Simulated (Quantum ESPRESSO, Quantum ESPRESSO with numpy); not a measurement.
Computed results, one entry a study.

## Band extrema and thermoelectric coefficients of CsH (invented, started as wurtzite)

The structure is hexagonal, space group P6_3/mmc (No. 194). Conventional cell: a = 5.341 Å, b = 5.341 Å, c = 6.399 Å, α = 90.00°, β = 90.00°, γ = 120.00°. Cs has 5 H at 3.08 to 3.20 Å nearest. Nearest to H lie 5 Cs at 3.08 to 3.20 Å. Farther neighbours are not listed.

```
CELL_PARAMETERS angstrom
5.34128 0.00000 0.00000
-2.67064 4.62568 0.00000
0.00000 0.00000 6.39887
ATOMIC_POSITIONS crystal
Cs 0.33333 0.66667 0.93751
Cs 0.66667 0.33333 0.43751
H 0.33333 0.66667 0.43749
H 0.66667 0.33333 0.93749
```

```yaml
method: DFT PBE, scalar-relativistic, plane waves, GBRV ultrasoft pseudopotentials
program: Quantum ESPRESSO 7.5 and Quantum ESPRESSO with numpy post-processing
settings_of_one_run: cutoff 40 Ry, 6×6×4 k-mesh, fixed occupations, SCF threshold 1.00e-11 Ry
cost: 8 runs, 11 min in all on 4 MPI ranks of Arm Neoverse N1, shared host (the runs of this entry)
notes: The structure was built from a prototype and need not be the compound’s stable phase. Semilocal functionals usually give gaps that are too small, and light masses that are too light along with them. Spin–orbit coupling is left out, which can shift and split bands of the heavier elements. The structure was built on a prototype and is not known to exist; its stability against other structures was not tested.
gap: 2.953 eV, indirect
valence_band_maximum: H
conduction_band_minimum: k = (0, 0.36, 0.37)
electron_masses_m: 1.13, 2.07, 2.11
electron_valleys: 12
hole_valleys: 2
hole_masses_along_100_from_the_top_branch_down_m: 2.55, 2.55
hole_masses_along_001_from_the_top_branch_down_m: 0.774, 0.774
seebeck_coefficient_at_300_k_n_type_1e19_cm_minus3_x_y_z: -604, -604, -569 µV/K
seebeck_coefficient_at_300_k_p_type_1e19_cm_minus3_x_y_z: 498, 498, 510 µV/K
```

CsH (invented, started as wurtzite) has an indirect gap of 2.95 eV at this level, from H to k = (0, 0.36, 0.37), with conductivity masses of 1.6 mₑ (from the curvature) for electrons and 1.7 mₑ (thermal average) for holes. The conduction valley is anisotropic: its heaviest mass is 1.9 times its lightest.

[Launcher and loader lines and one remark on files are left out of these logs.]

[Logs are printed without paths, hosts, clocks, repeated set-up lines and the standing remarks that a program may print on its own settings, such as how far it seeks lower states.]

[Hosts, paths, dates, database ids (printed as entryN), source tags and the programs' standing remarks are cut or masked in the printed files.]
